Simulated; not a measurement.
# TaN/AlN/ZrN: predicting the current at a higher bias

**Method.** Plane waves with PAW datasets, PBE. The lower electrode is TaN (rock salt 111), the upper ZrN (rock salt 111) and the barrier 4 atomic planes of AlN (zinc blende 111), 7.1 Å between the electrodes' last planes; the interfaces come from a short slab relaxed first (with D3(BJ) where the barrier is layered). Density and potential are solved under bias with the ions held; a positive bias raises the lower lead's Fermi level. The zero-bias conductance is G₀ = 2.51e13 S/m². The mesh check is the change of the current on every other mesh point.

What is known so far:

```tsv
V (V)	J (ampere/m²)	J / G₀V	mesh check (%)	lead misfit (meV)
−0.15	−4.72e12	1.2532	3	40
+0.15	2.99e12	0.7937	19	41
```

**Question.** Write J = G₀V (1 + aV + bV²), the first terms of a series in the bias, fix a and b from the two rows, and predict J at +0.8 V.

**Worked fit.** The odd part gives a = (0.7937 − 1.2532) / (2 × 0.15) = −1.532 V⁻¹, and the even part b = ((0.7937 + 1.2532) / 2 − 1) / 0.15² = 1.042 V⁻². At 0.8 V the bracket is 1 + (−1.225) + (0.667) = 0.441, so J = 8.88e12 ampere/m².

Check: The run gave 1.10e13 ampere/m² (J / G₀V = 0.547), with a mesh check of 4 %. The prediction is 0.807 times that, too low by 19 %. The even part b rests on a departure from 1 smaller than the two mesh checks could make it, so its size and sign weren't secure. Whether higher terms of the series or mesh errors of the fitted rows make the miss wasn't traced.

Caveats: The interfaces are ideal, one cell wide, strained to a common net and relaxed from one registry with their symmetry kept. No spin-orbit coupling, phonons, disorder or image charges enter. The rows shown are chosen by tests on error estimates (under 100 to 120 %), lead steps (under 150 meV, though the program warns over 25), intact interfaces and, for fits, a steady trend in the rows shown; the data set holds 87 series of this kind, and not all pass.

Measured cost of this study's runs, whether or not they are used above (PBE, cutoff 420 eV), all on 8 threads of Arm Neoverse V2, shared host:

| run | formula | atoms | k-mesh | wall time |
| --- | --- | --- | --- | --- |
| cell relaxation | TaN | 6 | 12×12×4 | 4 s |
| cell relaxation | ZrN | 6 | 12×12×4 | 3.5 s |
| relaxation of atoms | Zr2Ta2Al3N7 | 14 | 8×8×1 | 14 s |
| SCF and current under bias | Zr8Ta9Al2N18 | 37 | 12×12×1 | 21 min |

[Logs are printed without paths, hosts, clocks, repeated set-up lines and the standing remarks that a program may print on its own settings, such as how far it seeks lower states.]
